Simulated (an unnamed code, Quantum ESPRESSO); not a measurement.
# Charging Rh(111), 5 layers, part 5 of 6

How does the Fermi level of Rh(111), 5 layers move as charge is added against a counter-electrode?

Quantum ESPRESSO 7.5; plane-wave DFT, PBE, GBRV ultrasoft pseudopotentials; geometry by the unnamed code with PAW datasets.

So far. Step 8 (Self-consistent run: charge 0.0375 e): The electrode's potential over the Fermi level goes from 7.554 to 9.964 eV, the far face's from 5.160 to 5.174 eV. Step 8 (Self-consistent run: charge 0.0375 e): Gauss's law asks for a slope of 180.95 q/A = 1.085 eV/Å in the gap; the run gives 1.086.

**10. Ground state: constant Fermi level -5.0 eV**

GC-SCF turns the question round: the Fermi level is set (gcscf_mu, against the electrode) and the charge is found.

mu0.in

```
&control
  prefix = 'mu0'
  outdir = './out'
  pseudo_dir = './pseudo'
  calculation = 'scf'
  tprnfor = .true.
/
&system
  ibrav = 0
  nat = 5
  ntyp = 1
  ecutwfc = 40
  ecutrho = 200
  occupations = 'smearing'
  smearing = 'mv'
  degauss = 0.02
  assume_isolated = 'esm'
  esm_bc = 'bc3'
  lgcscf = .true.
  gcscf_mu = -5.0
  gcscf_conv_thr = 0.001
/
&electrons
  conv_thr = 1e-09
  mixing_beta = 0.2
  electron_maxstep = 160
  mixing_mode = 'TF'
  diagonalization = 'rmm-davidson'
  diago_rmm_conv = .false.
  diago_full_acc = .true.
/
ATOMIC_SPECIES
  Rh  102.9055  rh_pbe_v1.4.uspp.F.UPF
CELL_PARAMETERS angstrom
  2.68700576847903 -0.00000000002887 0.00000000000000
  1.34350288426451 2.32701525560373 0.00000000000000
  0.00000000000000 0.00000000000000 23.77572409170000
ATOMIC_POSITIONS crystal
  Rh  0.666666666667 0.666666666667 -0.121807153300
  Rh  0.000000000000 0.000000000000 -0.029531056300
  Rh  0.333333333333 0.333333333333 0.062745040700
  Rh  0.666666666667 0.666666666667 0.156102988297
  Rh  -0.000000000000 0.000000000000 0.247986275687
K_POINTS automatic
  12 12 1 0 0 0
```

On the command line:

```
$ OMP_NUM_THREADS=1 mpirun -n 4 pw.x -nk 4 -in mu0.in > mu0.out
```

The program printed:

```text
[banner, memory and clock lines left out]
Program PWSCF v.7.5 starts
[citation notice left out]

[...]
Message from routine iosys:
[...]
Message from routine setup:
[...]
bravais-lattice index     =            0
     lattice parameter (alat)  =       5.0777  a.u.
     unit-cell volume          =    1003.2246 (a.u.)^3
     number of atoms/cell      =            5
     number of atomic types    =            1
     number of electrons       =        75.00
     number of Kohn-Sham states=           46
     kinetic-energy cutoff     =      40.0000  Ry
     charge density cutoff     =     200.0000  Ry
     scf convergence threshold =      1.0E-09
     mixing beta               =       0.2000
     number of iterations used =            8  TF        mixing
     Exchange-correlation=  SLA  PW   PBX  PBC
                           (   1   4   3   4   0   0   0)

     Effective Screening Medium Method
     Boundary Conditions: Vacuum-Slab-Metal
     total charge in unit cell        =   0.0000
     grid points for fit at edges     =        4

     >>>>> Grand-Canonical SCF is activated <<<<<
     Initial Total Charge  =     0.000000 e
     Target Fermi Energy   =    -5.000000 eV
     Thr. of Fermi Energy  =     0.001000 eV
     Wave-shift of Kerker  =     0.400000 bohr^-1
     Wave-shift of Hartree =     1.500000 bohr^-1
     Mixing Rate of Fermi  =     0.050000

[...]
PseudoPot. # 1 for Rh read from file:
     ./pseudo/rh_pbe_v1.4.uspp.F.UPF
     Pseudo is Ultrasoft + core correction, Zval = 15.0
     Generated by new atomic code, or converted to UPF format
     Using radial grid of  969 points,  7 beta functions with:
                l(1) =   0
                l(2) =   0
                l(3) =   1
                l(4) =   1
                l(5) =   2
                l(6) =   2
                l(7) =   2
     Q(r) pseudized with  8 coefficients,  rinner =    1.200   1.200   1.200
                                                       1.200   1.200

     atomic species   valence    mass     pseudopotential
     Rh               15.00   102.90550     Rh( 1.00)

      6 Sym. Ops. (no inversion) found

[...]
number of k points=    19  Marzari-Vanderbilt smearing, width (Ry)=  0.0200
[...]
Dense  grid:    48071 G-vectors     FFT dimensions: (  24,  24, 216)

     Smooth grid:    34267 G-vectors     FFT dimensions: (  24,  24, 192)

     Initial potential from superposition of free atoms

     starting charge      72.4995, renormalised to      75.0000

     negative rho (up, down):  2.981E-01 0.000E+00
     Starting wfcs are   60 randomized atomic wfcs

     Self-consistent Calculation

     iteration #  1     ecut=    40.00 Ry     beta= 0.20
     Davidson diagonalization with overlap
     ethr =  1.00E-05,  avg # of iterations = 62.1

     negative rho (up, down):  2.952E-01 0.000E+00

     total energy              =    -855.98289774 Ry
     estimated scf accuracy    <       1.83814201 Ry

     total charge of GC-SCF    =       0.01716497 e
     the Fermi energy          =      -2.08294560 eV
                        (error :       2.91705440 eV)

     iteration #  2     ecut=    40.00 Ry     beta= 0.20
[...]
negative rho (up, down):  2.947E-01 0.000E+00

[...]
total energy              =    -854.53570428 Ry
     estimated scf accuracy    <       1.32033613 Ry

     total charge of GC-SCF    =       0.00735910 e
     the Fermi energy          =      -7.29435345 eV
                        (error :       2.29435345 eV)

     iteration #  3     ecut=    40.00 Ry     beta= 0.20
     RMM-DIIS diagonalization
     c_bands:  7 eigenvalues not converged
     c_bands:  6 eigenvalues not converged
     c_bands:  3 eigenvalues not converged
[...]
negative rho (up, down):  2.946E-01 0.000E+00

[...]
total energy              =    -856.03694607 Ry
     estimated scf accuracy    <       3.93074445 Ry

     total charge of GC-SCF    =       0.00685854 e
     the Fermi energy          =      -0.95351749 eV
                        (error :       4.04648251 eV)

     iteration #  4     ecut=    40.00 Ry     beta= 0.20
     RMM-DIIS diagonalization
     c_bands:  2 eigenvalues not converged
     c_bands:  1 eigenvalues not converged
     c_bands:  2 eigenvalues not converged
[...]
negative rho (up, down):  2.952E-01 0.000E+00

[...]
total energy              =    -856.33960991 Ry
     estimated scf accuracy    <       1.38765416 Ry

     total charge of GC-SCF    =       0.00482959 e
     the Fermi energy          =      -3.15336039 eV
                        (error :       1.84663961 eV)

     iteration #  5     ecut=    40.00 Ry     beta= 0.20
[...]
negative rho (up, down):  2.965E-01 0.000E+00

[...]
total energy              =    -856.08770651 Ry
     estimated scf accuracy    <       1.23697333 Ry

     total charge of GC-SCF    =       0.00312990 e
     the Fermi energy          =      -3.19439807 eV
                        (error :       1.80560193 eV)

     iteration #  6     ecut=    40.00 Ry     beta= 0.20
     RMM-DIIS diagonalization
     c_bands:  1 eigenvalues not converged
[...]
negative rho (up, down):  2.976E-01 0.000E+00

[...]
total energy              =    -855.98101144 Ry
     estimated scf accuracy    <       0.64700326 Ry

     total charge of GC-SCF    =       0.00232034 e
     the Fermi energy          =      -3.85994632 eV
                        (error :       1.14005368 eV)

[...]
iteration # 38     ecut=    40.00 Ry     beta= 0.20
     RMM-DIIS diagonalization
     c_bands:  1 eigenvalues not converged
[...]
negative rho (up, down):  3.033E-01 0.000E+00

[...]
total energy              =    -855.88698192 Ry
     estimated scf accuracy    <          4.2E-09 Ry

     total charge of GC-SCF    =      -0.00136914 e
     the Fermi energy          =      -5.00006998 eV
                        (error :       0.00006998 eV)

     iteration # 39     ecut=    40.00 Ry     beta= 0.20
     RMM-DIIS diagonalization
     c_bands:  1 eigenvalues not converged
[...]
negative rho (up, down):  3.033E-01 0.000E+00

[...]
total energy              =    -855.88698032 Ry
     estimated scf accuracy    <          2.2E-09 Ry

     total charge of GC-SCF    =      -0.00138635 e
     the Fermi energy          =      -4.99999736 eV
                        (error :       0.00000264 eV)

     iteration # 40     ecut=    40.00 Ry     beta= 0.20
[...]
negative rho (up, down):  3.033E-01 0.000E+00

[...]
total energy              =    -855.88692280 Ry
     estimated scf accuracy    <          3.9E-09 Ry

     total charge of GC-SCF    =      -0.00139128 e
     the Fermi energy          =      -4.99984324 eV
                        (error :       0.00015676 eV)

     iteration # 41     ecut=    40.00 Ry     beta= 0.20
     RMM-DIIS diagonalization
     c_bands:  1 eigenvalues not converged
[...]
negative rho (up, down):  3.033E-01 0.000E+00

[...]
End of self-consistent calculation

          k = 0.0000 0.0000 0.0000 (  4279 PWs)   bands (ev):

   -52.0324 -51.8093 -51.5532 -51.4704 -51.4704 -51.4452 -51.4452 -51.3929
   -51.3929 -51.1314 -51.1158 -51.0601 -51.0601 -51.0490 -51.0490 -12.6038
   -11.7214 -11.0566 -10.7038 -10.6579  -8.2049  -8.1154  -8.0396  -8.0396
    -7.9051  -7.9051  -7.8259  -7.8259  -7.6751  -7.4476  -7.4476  -7.4019
    -7.4019  -6.4478  -5.9973  -5.9973  -5.8787  -5.8787  -5.4356  -5.4356
    -4.8347  -4.8347  -4.6517  -4.5043  -4.5043  -4.0049

          k = 0.0000 0.0962 0.0000 (  4233 PWs)   bands (ev):

   -52.0198 -51.8056 -51.5679 -51.5054 -51.4813 -51.4717 -51.4546 -51.4311
   -51.4003 -51.1283 -51.1142 -51.0961 -51.0852 -51.0690 -51.0579 -12.3615
   -11.4879 -10.8451 -10.4779 -10.4433  -8.3964  -8.3239  -8.1918  -7.9405
    -7.8700  -7.8648  -7.7788  -7.7534  -7.6459  -7.5082  -7.4192  -7.2992
    -7.2269  -6.9110  -6.1944  -6.1763  -5.8346  -5.8340  -5.6653  -5.4580
    -5.4275  -4.8288  -4.7845  -4.4897  -3.5973  -2.7807

[...]
the Fermi energy is    -4.9999 ev

!    total energy              =    -855.88661088 Ry
     estimated scf accuracy    <          7.0E-10 Ry

!    total charge of GC-SCF    =      -0.00137050 e
     smearing contrib. (-TS)   =       0.00048517 Ry
     internal energy E=F+TS    =    -855.88709604 Ry

     The total energy is F=E-TS. E is the sum of the following terms:
     one-electron contribution = -102759.54473282 Ry
     hartree contribution      =   51375.71496991 Ry
     xc contribution           =    -149.60669957 Ry
     ewald contribution        =   50677.54886279 Ry
     pot.stat. contrib. (-muN) =       0.00050365 Ry

     convergence has been achieved in  41 iterations

     negative rho (up, down):  3.033E-01 0.000E+00

     Forces acting on atoms (cartesian axes, Ry/au):

     atom    1 type  1   force =     0.00000000    0.00000000    0.00163633
     atom    2 type  1   force =     0.00000000    0.00000000   -0.00761828
     atom    3 type  1   force =     0.00000000    0.00000000    0.00572186
     atom    4 type  1   force =     0.00000000    0.00000000   -0.00003864
     atom    5 type  1   force =     0.00000000    0.00000000    0.00024928

     Total force =     0.009671     Total SCF correction =     0.000805

[...]
```

This step gave:

```
Fermi energy                                                   : -5.000 eV
charge found by GC-SCF                                         : -0.001370 e
vacuum line at the lower end of the cell, over the Fermi level : 5.169 eV
slope of the potential above                                   : -0.03953 eV/Å
vacuum line at the upper end of the cell, over the Fermi level : 5.000 eV
```

Electrostatic potential energy of an electron; zero at the Fermi level. The potential energy, planar mean by z:

z (Å), potential energy, planar mean (eV) and a bar from the least value:
```
    -11.5        5.2 ##############################
    -11.0        5.2 ##############################
    -10.5        5.2 ##############################
    -10.0        5.2 ##############################
     -9.5        5.2 ##############################
     -9.0        5.2 ##############################
     -8.5        5.2 ##############################
     -8.0        5.2 ##############################
     -7.5        5.2 ##############################
     -7.0        5.2 ##############################
     -6.5        5.2 ##############################
     -6.0        5.2 ##############################
     -5.5        5.1 ##############################
     -5.0        4.9 ##############################
     -4.5        4.3 #############################
     -4.0        1.8 ##########################
     -3.5       -8.0 ##############
     -3.0      -18.4 #
     -2.5      -13.5 #######
     -2.0       -2.0 #####################
     -1.5       -4.0 ###################
     -1.0      -16.0 ####
     -0.5      -17.6 ##
      0.0       -6.1 ################
      0.5       -1.3 ######################
      1.0      -11.5 #########
      1.5      -19.0 
      2.0      -11.0 ##########
      2.5       -1.0 ######################
      3.0       -5.9 ################
      3.5      -17.5 ##
      4.0      -16.1 ####
      4.5       -4.1 ###################
      5.0       -2.2 #####################
      5.5      -13.6 #######
      6.0      -18.4 #
      6.5       -7.9 ##############
      7.0        1.8 ##########################
      7.5        4.3 #############################
      8.0        4.9 ##############################
      8.5        5.1 ##############################
      9.0        5.1 ##############################
      9.5        5.1 ##############################
     10.0        5.1 ##############################
     10.5        5.1 ##############################
     11.0        5.0 ##############################
     11.5        5.0 ##############################
```

Gauss's law asks for a slope of 180.95 q/A = -0.040 eV/Å in the gap; the run gives -0.040.

**11. Ground state: constant Fermi level -6.0 eV**

mu1.in is the input of step 10 with these lines changed:

```diff
@@ -1,3 +1,3 @@
 &control
-  prefix = 'mu0'
+  prefix = 'mu1'
   outdir = './out'
@@ -19,3 +19,3 @@
   lgcscf = .true.
-  gcscf_mu = -5.0
+  gcscf_mu = -6.0
   gcscf_conv_thr = 0.001
```

On the command line:

```
$ OMP_NUM_THREADS=1 mpirun -n 4 pw.x -nk 4 -in mu1.in > mu1.out
```

The program printed:

```text
[banner, memory and clock lines left out]
Program PWSCF v.7.5 starts
[...]
Message from routine iosys:
[...]
Message from routine setup:
[...]
number of electrons       =        75.00
     number of Kohn-Sham states=           46
     kinetic-energy cutoff     =      40.0000  Ry
     charge density cutoff     =     200.0000  Ry
[...]
number of k points=    19  Marzari-Vanderbilt smearing, width (Ry)=  0.0200
[...]
Dense  grid:    48071 G-vectors     FFT dimensions: (  24,  24, 216)
[...]
negative rho (up, down):  2.981E-01 0.000E+00
     Starting wfcs are   60 randomized atomic wfcs
[...]
negative rho (up, down):  2.952E-01 0.000E+00
[...]
estimated scf accuracy    <       1.93131081 Ry
[...]
the Fermi energy          =      -2.13294560 eV
[...]
negative rho (up, down):  2.948E-01 0.000E+00
[...]
estimated scf accuracy    <       1.79474397 Ry
[...]
the Fermi energy          =      -8.69423545 eV
[...]
negative rho (up, down):  2.943E-01 0.000E+00
[...]
estimated scf accuracy    <       3.07928843 Ry
[...]
the Fermi energy          =      -3.20740126 eV
[...]
negative rho (up, down):  2.948E-01 0.000E+00
[...]
estimated scf accuracy    <       1.31041246 Ry
[...]
the Fermi energy          =      -4.65414662 eV
[...]
negative rho (up, down):  2.965E-01 0.000E+00
[...]
estimated scf accuracy    <       1.33656937 Ry
[...]
the Fermi energy          =      -4.37288083 eV
[...]
negative rho (up, down):  2.968E-01 0.000E+00
[...]
estimated scf accuracy    <       0.51087098 Ry
[...]
the Fermi energy          =      -5.53527550 eV
[...]
negative rho (up, down):  2.996E-01 0.000E+00
[...]
estimated scf accuracy    <       0.55359167 Ry
[...]
the Fermi energy          =      -5.40684483 eV
[...]
negative rho (up, down):  2.995E-01 0.000E+00
[...]
estimated scf accuracy    <       0.08280394 Ry
[...]
the Fermi energy          =      -5.84987746 eV
[...]
negative rho (up, down):  2.998E-01 0.000E+00
[...]
estimated scf accuracy    <       0.03455289 Ry
[...]
the Fermi energy          =      -6.07758567 eV
[...]
negative rho (up, down):  3.021E-01 0.000E+00
[...]
estimated scf accuracy    <       0.02103540 Ry
[...]
the Fermi energy          =      -5.98593446 eV
[...]
negative rho (up, down):  3.032E-01 0.000E+00
[...]
estimated scf accuracy    <       0.05384820 Ry
[...]
the Fermi energy          =      -6.17751276 eV
[...]
negative rho (up, down):  3.045E-01 0.000E+00
[...]
estimated scf accuracy    <       0.03435707 Ry
[...]
the Fermi energy          =      -5.89433092 eV
[...]
negative rho (up, down):  3.050E-01 0.000E+00
[...]
estimated scf accuracy    <       0.00429525 Ry
[...]
the Fermi energy          =      -5.88603027 eV
[...]
negative rho (up, down):  3.049E-01 0.000E+00
[...]
estimated scf accuracy    <       0.00026928 Ry
[...]
the Fermi energy          =      -6.01428783 eV
[...]
negative rho (up, down):  3.050E-01 0.000E+00
[...]
estimated scf accuracy    <       0.00097965 Ry
[...]
the Fermi energy          =      -5.98840253 eV
[...]
negative rho (up, down):  3.049E-01 0.000E+00
[...]
estimated scf accuracy    <       0.00073889 Ry
[...]
the Fermi energy          =      -6.02779093 eV
[...]
negative rho (up, down):  3.048E-01 0.000E+00
[...]
estimated scf accuracy    <       0.00000958 Ry
[...]
the Fermi energy          =      -6.00245552 eV
[...]
negative rho (up, down):  3.046E-01 0.000E+00
[...]
estimated scf accuracy    <       0.00005910 Ry
[...]
the Fermi energy          =      -5.99175166 eV
[...]
negative rho (up, down):  3.046E-01 0.000E+00
[...]
estimated scf accuracy    <       0.00000998 Ry
[...]
the Fermi energy          =      -6.00267362 eV
[...]
negative rho (up, down):  3.045E-01 0.000E+00
[...]
estimated scf accuracy    <       0.00000179 Ry
[...]
the Fermi energy          =      -6.00128834 eV
[...]
negative rho (up, down):  3.044E-01 0.000E+00
[...]
estimated scf accuracy    <       0.00000217 Ry
[...]
the Fermi energy          =      -6.00058796 eV
[...]
negative rho (up, down):  3.043E-01 0.000E+00
[...]
estimated scf accuracy    <       0.00000185 Ry
[...]
the Fermi energy          =      -6.00080173 eV
[...]
negative rho (up, down):  3.042E-01 0.000E+00
[...]
estimated scf accuracy    <       0.00000072 Ry
[...]
the Fermi energy          =      -6.00114306 eV
[...]
negative rho (up, down):  3.041E-01 0.000E+00
[...]
estimated scf accuracy    <       0.00000022 Ry
[...]
the Fermi energy          =      -6.00179668 eV
[...]
negative rho (up, down):  3.040E-01 0.000E+00
[...]
estimated scf accuracy    <       0.00000013 Ry
[...]
the Fermi energy          =      -6.00148379 eV
[...]
negative rho (up, down):  3.039E-01 0.000E+00
[...]
estimated scf accuracy    <       0.00000013 Ry
[...]
the Fermi energy          =      -6.00155774 eV
[...]
negative rho (up, down):  3.038E-01 0.000E+00
[...]
estimated scf accuracy    <       0.00000006 Ry
[...]
the Fermi energy          =      -6.00113046 eV
[...]
negative rho (up, down):  3.037E-01 0.000E+00
[...]
estimated scf accuracy    <       0.00000004 Ry
[...]
the Fermi energy          =      -6.00066679 eV
[...]
negative rho (up, down):  3.036E-01 0.000E+00
[...]
estimated scf accuracy    <       0.00000002 Ry
[...]
the Fermi energy          =      -6.00074297 eV
[...]
negative rho (up, down):  3.036E-01 0.000E+00
[...]
estimated scf accuracy    <       0.00000029 Ry
[...]
the Fermi energy          =      -5.99975742 eV
[...]
negative rho (up, down):  3.035E-01 0.000E+00
[...]
estimated scf accuracy    <       0.00000002 Ry
[...]
the Fermi energy          =      -6.00017896 eV
[...]
negative rho (up, down):  3.035E-01 0.000E+00
[...]
estimated scf accuracy    <       0.00000002 Ry
[...]
the Fermi energy          =      -6.00018231 eV
[...]
negative rho (up, down):  3.034E-01 0.000E+00
[...]
estimated scf accuracy    <          7.6E-09 Ry
[...]
the Fermi energy          =      -6.00022021 eV
[...]
negative rho (up, down):  3.034E-01 0.000E+00
[...]
estimated scf accuracy    <          4.6E-09 Ry
[...]
the Fermi energy          =      -6.00016078 eV
[...]
negative rho (up, down):  3.034E-01 0.000E+00
[...]
estimated scf accuracy    <          3.5E-09 Ry
[...]
the Fermi energy          =      -6.00004562 eV
[...]
negative rho (up, down):  3.033E-01 0.000E+00
[...]
estimated scf accuracy    <          2.9E-09 Ry
[...]
the Fermi energy          =      -5.99995271 eV
[...]
negative rho (up, down):  3.033E-01 0.000E+00
[...]
estimated scf accuracy    <          1.7E-09 Ry
[...]
the Fermi energy          =      -5.99995484 eV
[...]
negative rho (up, down):  3.033E-01 0.000E+00
[...]
the Fermi energy is    -6.0000 ev
!    total energy              =    -855.88676153 Ry
     estimated scf accuracy    <          6.4E-10 Ry
!    total charge of GC-SCF    =       0.00659039 e
     smearing contrib. (-TS)   =       0.00047632 Ry
     internal energy E=F+TS    =    -855.88723785 Ry
[...]
one-electron contribution = -102753.95992876 Ry
     hartree contribution      =   51370.13012191 Ry
     xc contribution           =    -149.60338747 Ry
     ewald contribution        =   50677.54886279 Ry
[...]
convergence has been achieved in  38 iterations
     negative rho (up, down):  3.033E-01 0.000E+00
[...]
Total force =     0.009770     Total SCF correction =     0.002093
[...]
```

Read from the output:

| Item | Value |
| --- | --- |
| Fermi energy | -6 eV |
| charge found by GC-SCF | 0.006590 e |
| vacuum line at the lower end of the cell, over the Fermi level | 5.145 eV |
| slope of the potential above | 0.1910 eV/Å |
| vacuum line at the upper end of the cell, over the Fermi level | 6.000 eV |

Gauss's law asks for a slope of 180.95 q/A = 0.191 eV/Å in the gap; the run gives 0.191.

(Continued in part 6 of 6.)

[Logs are printed without paths, hosts, clocks, repeated set-up lines and the standing remarks that a program may print on its own settings, such as how far it seeks lower states.]

[Hosts, paths, dates, database ids (printed as entryN), source tags and the programs' standing remarks are cut or masked in the printed files.]

[Maps of the electrostatic potential energy from the unnamed code leave out the sawtooth potential of an applied field or a dipole correction, so their vacuum need not be flat; planar profiles and work functions include it.]
